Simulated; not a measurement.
**From PBE to G0W0: HfSeS (1T monolayer (Janus))**

How far does one-shot GW move the PBE gap of HfSeS (1T monolayer (Janus))?

Program: an electronic-structure code. Level of theory: PBE, then G0W0 on it, plane waves, PAW. Results are calculated unless marked as measured.

Most raw output is cut from this account.

In doubt: masses and optical values from hybrid runs of this build are listed as unsure (in some of the runs), which bears on the screening that GW takes from such a start.

**1. The starting structure**

The cell holds 3 atoms: 1 Hf, 1 S and 1 Se. Cell: a = 3.718 Å, b = 3.718 Å, c = 29.200 Å, α = 90.0°, β = 90.0°, γ = 120.0°. Vacuum lies along c.

The structure was relaxed with PBE. The runs that relaxed it are not among those shown. Spin-orbit coupling is left out unless a step names it. The Coulomb interaction is cut off across the vacuum.

**2. Bands along the symmetry lines**

Levels along a band path and on the mesh show where this functional puts the band edges.

This step: DFT, PBE, plane waves, PAW; PAW set soft_1.

File input.yaml:

```yaml
crystal:
  lattice:
    - [3.7179336026, 0.0, 0.0]
    - [-1.8589668013, 3.2198249494, 0.0]
    - [0.0, 0.0, 29.2]
  atoms:
    - { symbol: Hf, position: [0.0, 0.0, 0.5040334804] }
    - { symbol: S, position: [0.3333333333, 0.6666666667, 0.5515380749] }
    - { symbol: Se, position: [0.6666666667, 0.3333333333, 0.4484619251] }
  periodic: [true, true, false]
kpoints:
  mp_grid: { grid: [6, 6, 1] }
  band_path:
    path:
      - [0, 0, 0]
      - [0.5, 0, 0]
      - [0.3333333333333, 0.3333333333333, 0]
      - [0, 0, 0]
    npoints: 10
hamiltonian:
  xc: pbe
  pseudopotentials: { kind: paw, paw: { folder: soft_1 } }
scf:
  occupations: { method: fermi_dirac, width: 0.02 }
  n_extra_bands: 5
output:
  eigenvalues: true
  write_density: true
  write_potential: true
  elf: true
  volumetric_format: npy
```

Run with:

```console
$ dft run input.yaml --threads 4 --pin off --max-ram 17510MiB --backend cpu --events-out ev --progress --plain --runs-dir out
```

Run time: 5 s. Hardware: 4 threads of Arm Neoverse V2, shared host; peak memory 0.64 GiB.

Numbers from this step:

```yaml
filled_bands: 24
gap: 0.8535 eV
valence_top_at: Γ
conduction_bottom_at: M
least_direct_gap: 1.620 eV
cell_height: 29.2 Å
thickness_between_outer_atoms: 3.010 Å
ionisation_potential_top_face: 5.797 eV
electron_affinity_top_face: 4.944 eV
```

Over mesh and path the gap is 0.853 eV, from k = Γ to k = (0.500, 0.000, 0.000). The least direct gap found is 1.620 eV, at k = Γ. The program's warnings for this run: xc potential rough in thin density.

Electronic bands along the path, in eV, zero at the top of the highest nominally filled band:

```tsv
point	band 21	band 22	band 23	band 24	band 25	band 26	band 27	band 28
Γ	-2.84	-1.15	0.00	0.00	1.62	1.62	2.25	4.56
halfway	-2.66	-2.51	-0.92	-0.82	1.23	2.83	3.10	4.45
M	-2.69	-2.55	-1.55	-1.12	0.85	3.47	3.52	5.51
halfway	-2.82	-2.40	-2.04	-1.62	1.68	3.19	3.40	4.98
K	-3.47	-2.19	-2.09	-2.00	2.31	2.91	3.20	5.16
halfway	-2.89	-2.44	-1.55	-0.85	1.86	2.29	3.49	4.46
Γ	-2.84	-1.15	0.00	0.00	1.62	1.62	2.25	4.56
```

Valence density in the ca plane at fractional y = 0.000, with atoms of Hf within 0.2 Å of it. It is the smooth field of the valence electrons, not physical close to the nuclei.

Ten steps, logarithmic in the rise over the least value, from '0' (0 e/Å³) to '9' (45 e/Å³), each cell a mean:
```
00000000000000000000002698510000000000000000
00000000000000000000001354210000000000000000
00000000000000000000001111100000000000000000
00000000000000000001110000011000000000000000
00000000000000000001110000011100000000000000
00000000000000000001110000011100000000000000
00000000000000000000110011010000000000000000
00000000000000000000001233100000000000000000
00000000000000000000002577410000000000000000
00000000000000000000003799510000000000000000
```
Columns run along c (16.0 Å, from fractional 0.20 to 0.75 of the cell), rows up along a (3.7 Å). Atoms in or near the plane, at fractional coordinates: Hf at (0.50, 0.00).

ELF in the ca plane at fractional y = 0.000, with atoms of Hf within 0.2 Å of it. It is the smooth field of the valence electrons, not physical close to the nuclei.

Values, 6 rows by 16 columns, each cell a mean:
```
0.00 0.00 0.00 0.00 0.03 0.15 0.33 0.79 0.22 0.08 0.01 0.00 0.00 0.00 0.00 0.00
0.00 0.00 0.00 0.02 0.22 0.55 0.36 0.25 0.41 0.43 0.08 0.00 0.00 0.00 0.00 0.00
0.00 0.00 0.00 0.07 0.47 0.73 0.61 0.27 0.72 0.68 0.22 0.01 0.00 0.00 0.00 0.00
0.00 0.00 0.00 0.05 0.42 0.71 0.56 0.21 0.67 0.64 0.18 0.01 0.00 0.00 0.00 0.00
0.00 0.00 0.00 0.01 0.13 0.41 0.30 0.43 0.29 0.29 0.04 0.00 0.00 0.00 0.00 0.00
0.00 0.00 0.00 0.00 0.02 0.09 0.36 0.83 0.24 0.05 0.01 0.00 0.00 0.00 0.00 0.00
```
Columns run along c (16.0 Å, from fractional 0.25 to 0.80 of the cell), rows up along a (3.7 Å). Atoms in or near the plane, at fractional coordinates: Hf at (0.50, 0.00).

**3. The quasiparticle correction**

G0W0 replaces the xc potential by a self-energy built once from the orbitals of the start. Levels are corrected in the window of bands that the input names, at points of the mesh.

This step: G0W0 on PBE, plane waves, PAW; PAW set soft_1.

input.yaml, the sections that differ from step 2:

```yaml
kpoints:
  mp_grid: { grid: [6, 6, 1] }
scf:
  occupations: { method: fixed }
  convergence: { dr2_threshold: 1.0e-10 }
gw:
  n_empty_bands: 677
  ecut_chi: 90.0
  qp_bands: [v2, c2]
  qp_kpoints: band_edges
  screening: { model: contour_deformation }
# crystal, hamiltonian: as in step 2
# output: removed
```

Run time: 12 min. Hardware: 4 threads; peak memory 8.4 GiB; 48 min of CPU time.

This step gave:

| Item | Value |
| --- | --- |
| bands summed | 701 |
| plane waves in the screening matrix | 651 |
| q-points in the mesh | 36 |
| G0W0 gap over the corrected points | 1.892 eV |
| k of the valence top | 0, 0, 0 |
| k of the conduction bottom | 0, -0.5, 0 |
| starting gap on the mesh | 0.8536 eV |
| Z at the valence top | 0.7182 |
| Z at the conduction bottom | 0.7199 |
| least direct G0W0 gap over the corrected points | 2.755 eV |

Over 6 of 7 irreducible mesh points the G0W0 gap is 1.892 eV, from k = Γ to k = (0.000, -0.500, 0.000). The PBE gap of this run on the mesh is 0.854 eV. The two states that bound the G0W0 gap lie that far apart at the start, so the correction of the gap is 1.892 − 0.854 = +1.038 eV.

Labels follow the order of the start: v1 is the top filled band, c1 the lowest empty one; levels that stay degenerate share a row, the window can cut a multiplet, doubted levels are not marked in this list, bands outside the window were not corrected, and the list may be a part of the corrected levels. The levels before and after the correction (eV, zero at the valence-band top of each column):

```tsv
	conduction bottom	valence top
Kohn-Sham	0.85	0.00
G0W0	1.89	0.00
```

```tsv
	level	occupation	energy (eV)
Kohn-Sham	Γ v2-v1	2	0.000
Kohn-Sham	Γ c1-c2	0	1.620
Kohn-Sham	(0 -0.5 0) v2	2	-1.551
Kohn-Sham	(0 -0.5 0) v1	2	-1.119
Kohn-Sham	(0 -0.5 0) c1	0	0.854
Kohn-Sham	(0 -0.5 0) c2	0	3.473
G0W0	Γ v2-v1	2	0.000
G0W0	Γ c1-c2	0	2.755
G0W0	(0 -0.5 0) v2	2	-1.663
G0W0	(0 -0.5 0) v1	2	-1.205
G0W0	(0 -0.5 0) c1	0	1.892
G0W0	(0 -0.5 0) c2	0	4.675
```

The parts of the quasiparticle energy for the two states that bound the G0W0 gap, in eV on the run's own scale (QP = start + Σx + Σc − Vxc, with Σc at the quasiparticle energy):

```tsv
edge	k	band	start	Σx	Σc	Vxc	Z	QP
valence top	Γ	23	−5.813	−18.035	1.414	−16.056	0.718	−6.378
conduction bottom	(0.000, -0.500, 0.000)	25	−4.960	−10.184	−3.815	−14.474	0.720	−4.485
```

**4. Spin-orbit coupling**

This run has two-component orbitals with spin-orbit coupling.

This step: DFT, PBE with spin-orbit coupling, plane waves, PAW; PAW set soft_1.

File input.yaml:

```yaml
crystal:
  lattice:
    - [3.7179336026, 0.0, 0.0]
    - [-1.8589668013, 3.2198249494, 0.0]
    - [0.0, 0.0, 29.2]
  atoms:
    - { symbol: Hf, position: [0.0, 0.0, 0.5040334804] }
    - { symbol: S, position: [0.3333333333, 0.6666666667, 0.5515380749] }
    - { symbol: Se, position: [0.6666666667, 0.3333333333, 0.4484619251] }
  periodic: [true, true, false]
kpoints:
  mp_grid: { grid: [9, 9, 1] }
  band_path:
    path:
      - [0, 0, 0]
      - [0.5, 0, 0]
      - [0.3333333333333, 0.3333333333333, 0]
      - [0, 0, 0]
    npoints: 10
hamiltonian:
  xc: pbe
  pseudopotentials: { kind: paw_fr, paw: { folder: soft_1 } }
scf:
  occupations: { method: fermi_dirac, width: 0.02 }
  n_extra_bands: 10
magnetization:
  noncollinear: true
  spin_orbit: true
output:
  eigenvalues: true
```

Elapsed: 42 s, on 4 threads; peak memory 1.8 GiB.

This step gave:

```yaml
filled_bands: 48
gap: 0.7352 eV
valence_top_at: Γ
conduction_bottom_at: M
least_direct_gap: 1.468 eV
cell_height: 29.2 Å
thickness_between_outer_atoms: 3.010 Å
ionisation_potential_top_face: 5.674 eV
electron_affinity_top_face: 4.939 eV
```

Over mesh and path the gap is 0.735 eV, from k = Γ to k = (0.500, 0.000, 0.000). The least direct gap found is 1.468 eV, at k = Γ. On the 9×9×1 mesh alone the same run gives 0.748 eV, so that mesh misses an edge of PBE+SOC: 0.748 − 0.735 = +0.013 eV. PBE+SOC against PBE: 0.735 − 0.853 = −0.118 eV. The runs also differ in mesh (6×6×1 and 9×9×1), so how much of this comes from spin-orbit coupling alone is not known.

**5. The runs together**

Each gap is the least one over the points named; times are wall times on shared hosts, not benchmarks. A G0W0 time includes the run's own self-consistent start. Rows marked * are further runs, not shown as steps, whose inputs differ from the G0W0 step on the same start in the columns given; solver thresholds can differ too. Symmetry makes (0.500, 0.000, 0.000) and (0.000, -0.500, 0.000) one point.

```tsv
level	mesh	files, cutoff	bands summed, screening	points	gap (eV)	valence top	conduction bottom	least direct gap (eV)	time
PBE	6×6×1	soft_1 PAW, 420 eV	-	mesh and path	0.853	Γ	(0.500, 0.000, 0.000)	1.620	5 s
PBE+SOC	9×9×1	soft_1 PAW, 420 eV	-	mesh and path	0.735	Γ	(0.500, 0.000, 0.000)	1.468	42 s
G0W0@PBE*	6×6×1	soft_1 PAW, 420 eV	135, 27 eV	6 of 7 irreducible mesh points	1.762	Γ	(0.000, -0.500, 0.000)	2.663	28 s
G0W0@PBE*	6×6×1	soft_1 PAW, 420 eV	338, 54 eV	6 of 7 irreducible mesh points	1.794	Γ	(0.000, -0.500, 0.000)	2.666	2.3 min
G0W0@PBE	6×6×1	soft_1 PAW, 420 eV	701, 90 eV	6 of 7 irreducible mesh points	1.892	Γ	(0.000, -0.500, 0.000)	2.755	12 min
G0W0@PBE*	9×9×1	soft_1 PAW, 420 eV	338, 54 eV	8 of 12 irreducible mesh points	1.896	Γ	(0.000, 0.444, 0.000)	2.745	8.4 min
G0W0@PBE*	3×3×1	soft_1 PAW, 420 eV	338, 54 eV	all 3 irreducible mesh points	1.545	Γ	(0.000, 0.333, 0.000)	2.265	36 s
```

**6. Results**

| Item | Value |
| --- | --- |
| PBE gap over mesh and path | 0.853 eV, from k = Γ to k = (0.500, 0.000, 0.000) |
| G0W0@PBE gap over 6 of 7 irreducible mesh points | 1.892 eV, from k = Γ to k = (0.000, -0.500, 0.000) |
| PBE+SOC gap over mesh and path | 0.735 eV |
| GW settings | 6×6×1 mesh, 677 empty bands, screening to 90 eV, PAW set soft_1 files |
| known limits | finite bands, screening cutoff and k mesh; no spin-orbit coupling in G0W0; screening cutoff under 40 eV in some runs; crude mesh |

**Reading.** Over 6 of 7 irreducible mesh points the G0W0 gap is 1.892 eV, from k = Γ to k = (0.000, -0.500, 0.000). The PBE gap of this run on the mesh is 0.854 eV. The two states that bound the G0W0 gap lie that far apart at the start, so the correction of the gap is 1.892 − 0.854 = +1.038 eV. The valence state moves by −6.378 − (−5.813) = −0.565 eV and the conduction state by −4.485 − (−4.960) = +0.475 eV, on the run's own scale; with 135 bands the edge states move by −0.007 and +0.901 eV, so the split between the edges depends on the bands and cutoff. Both edges that PBE shows over mesh and path lie at k points where levels were corrected. Levels at other points were not corrected, so a lower G0W0 gap elsewhere in the zone is not ruled out. From 135 bands and 27 eV to 701 bands and 90 eV the gap moves by 1.892 − 1.762 = +0.130 eV (rung by rung 1.762, 1.794, 1.892 eV); bands and screening cutoff rise together, so their parts are not told apart. A line in one over the bands through the two highest rungs gives 1.892 + (1.892 − 1.794) × 338 / (701 − 338) = 1.983 eV, and through the pair below 1.794 + (1.794 − 1.762) × 135 / (338 − 135) = 1.815 eV. The two differ by 0.168 eV, not under the 0.030 eV asked, so the law does not hold well over these rungs and the limit is not known. With the 9×9×1 mesh in place of the 6×6×1 mesh and all else as in the G0W0@PBE row with 338 bands, the gap differs by 1.896 − 1.794 = +0.102 eV, and that of the start by 0.881 − 0.854 = +0.027 eV; an edge lies at another k point, so this need not be the shift of one pair of states. With the 3×3×1 mesh in place of the 6×6×1 mesh and all else as in the G0W0@PBE row with 338 bands, the gap differs by 1.545 − 1.794 = −0.249 eV, and that of the start by 0.937 − 0.854 = +0.083 eV; an edge lies at another k point, so this need not be the shift of one pair of states. G0W0 on other starts in this series, not shown as steps and not all at these settings: 2.276 eV on HSE06 (6×6×1, soft_1 PAW, 338 bands, 54 eV). PBE+SOC against PBE: 0.735 − 0.853 = −0.118 eV. The runs also differ in mesh (6×6×1 and 9×9×1), so how much of this comes from spin-orbit coupling alone is not known. What spin-orbit coupling does to the G0W0 levels was not computed, so no sum with the G0W0 gap is formed. For the further run with 338 bands on the 6×6×1 mesh, the program warns: eigensolver not converged. For the further run with 338 bands on the 9×9×1 mesh, the program warns: eigensolver not converged. For the further run with 338 bands on the 3×3×1 mesh, the program warns: eigensolver not converged. The G0W0 runs are scalar-relativistic. G0W0 is shown with one set of atomic data (soft_1 PAW), so the error from the files is not known here. A screening cutoff under 40 eV is crude: G0W0@PBE with 135 bands at 27 eV. The 3×3×1 mesh is crude for this cell: the images of its supercell lie only 11 Å apart. Failed or unusable runs on PBE in this series, left out of the table: G0W0@PBE (6×6×1 mesh, soft_1 PAW files, 420 eV, 1245 empty bands) reached its time limit after 25 min.

[Paths, hosts, dates, memory and timing lines, banners, echoed tables and standing remarks are left out of the program output.]

[Logs are printed without paths, hosts, clocks, repeated set-up lines and the standing remarks that a program may print on its own settings, such as how far it seeks lower states.]

[Runs of the session that timed out or met a known fault of the program may be left out.]

[Cells called generated may have been cut or substituted from an entry of the Crystallography Open Database or the Materials Project.]

[Hosts, paths, dates, database ids (printed as entryN), source tags and the programs' standing remarks are cut or masked in the printed files.]
